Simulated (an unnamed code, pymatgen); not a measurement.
# From a powder pattern to the unit cell

Radiation: Cu Kα1 X-rays, λ = 1.54056 Å. One phase. It contains Mo, Ga and Al.

The pattern is calculated, not measured: kinematic powder X-ray diffraction, neutral independent atoms without anomalous dispersion, Lorentz-polarisation factor of an unpolarised beam without monochromator (pymatgen; no thermal factor). Listed are lines of intensity 2 or more between 0° and 75°.

```csv
2θ (°),I
18.793,21.4
26.700,9.4
34.791,100.0
35.107,46.0
38.117,69.8
40.114,37.4
44.389,99.5
44.647,27.9
52.556,9.4
52.784,24.0
55.006,9.8
56.529,3.6
58.656,11.4
59.910,3.8
62.169,3.1
62.781,17.1
66.948,2.6
69.466,25.1
70.229,26.7
72.126,3.7
73.256,14.8
74.198,8.5
```

Find the lattice, the cell and the symmetry.

A cell with tetragonal axes accounts for every line: 1/d² = (h² + k²)/a² + l²/c². Least squares over the listed lines gives 1/a² = 0.022464 and 1/c² = 0.038326 Å⁻².

| 2θ (°) | 1/d² obs | hkl | 1/d² calc |
| --- | --- | --- | --- |
| 18.793 | 0.04493 | 110 | 0.04493 |
| 26.700 | 0.08986 | 200 | 0.08985 |
| 34.791 | 0.15064 | 211 | 0.15064 |
| 35.107 | 0.15330 | 002 | 0.15331 |
| 38.117 | 0.17970 | 220 | 0.17971 |
| 40.114 | 0.19823 | 112 | 0.19823 |
| 44.389 | 0.24050 | 301 | 0.24050 |
| 44.647 | 0.24316 | 202 | 0.24316 |
| 52.556 | 0.33035 | 321 | 0.33035 |
| 52.784 | 0.33302 | 222 | 0.33301 |
| 55.006 | 0.35942 | 400 | 0.35942 |
| 56.529 | 0.37794 | 312 | 0.37794 |
| 58.656 | 0.40435 | 330 | 0.40435 |
| 59.910 | 0.42020 | 411 | 0.42021 |
| 62.169 | 0.44927 | 420 | 0.44927 |
| 62.781 | 0.45725 | 213 | 0.45726 |
| 66.948 | 0.51273 | 402 | 0.51272 |
| 69.466 | 0.54711 | 303 | 0.54711 |
| 70.229 | 0.55765 | 332 | 0.55765 |
| 72.126 | 0.58405 | 510 | 0.58405 |
| 73.256 | 0.59992 | 431, 501 | 0.59992 |
| 74.198 | 0.61322 | 004 | 0.61322 |

Cell: a = 6.6721 Å, c = 5.1080 Å; volume 227.4 Å³.

All indices obey h+k+l=2n, so the lattice is body-centred (I). The space group sets no further condition on zones or rows. Absences alone leave I4, I-4, I4/m, I422, I4mm, I-4m2, I-42m and I4/mmm; intensities must choose among them.

The lines alone don't give the cell's content. In the model, 2 formula units of Al2Ga4Mo fill the cell, 16.2 Å³ a site, density 6.26 g/cm³.

The pattern was computed from this structure, Al2Ga4Mo, I4/mmm (no. 139):

| site | atom | x | y | z |
| --- | --- | --- | --- | --- |
| 2a | Mo | 0 | 0 | 0 |
| 8h | Ga | 0.3039 | 0.6961 | 0 |
| 4d | Al | 0 | 1/2 | 3/4 |

A made-up structure: cell and coordinates come from a PBE relaxation of a made-up starting structure.

Run times and hardware (Al2Ga4Mo), all on 4 threads of AMD EPYC 9R14 (Zen 4), shared host:

| program | run | level | atoms | k-mesh | cutoff | wall time |
| --- | --- | --- | --- | --- | --- | --- |
| pymatgen | X-ray powder pattern | – | – | – | – | 1.1 s |
| unnamed code | cell relaxation | PBE | 7 | 7×7×7 | 420 eV | 12 s |

[Logs are printed without paths, hosts, clocks, repeated set-up lines and the standing remarks that a program may print on its own settings, such as how far it seeks lower states.]

[A formula made up here can match a known compound.]
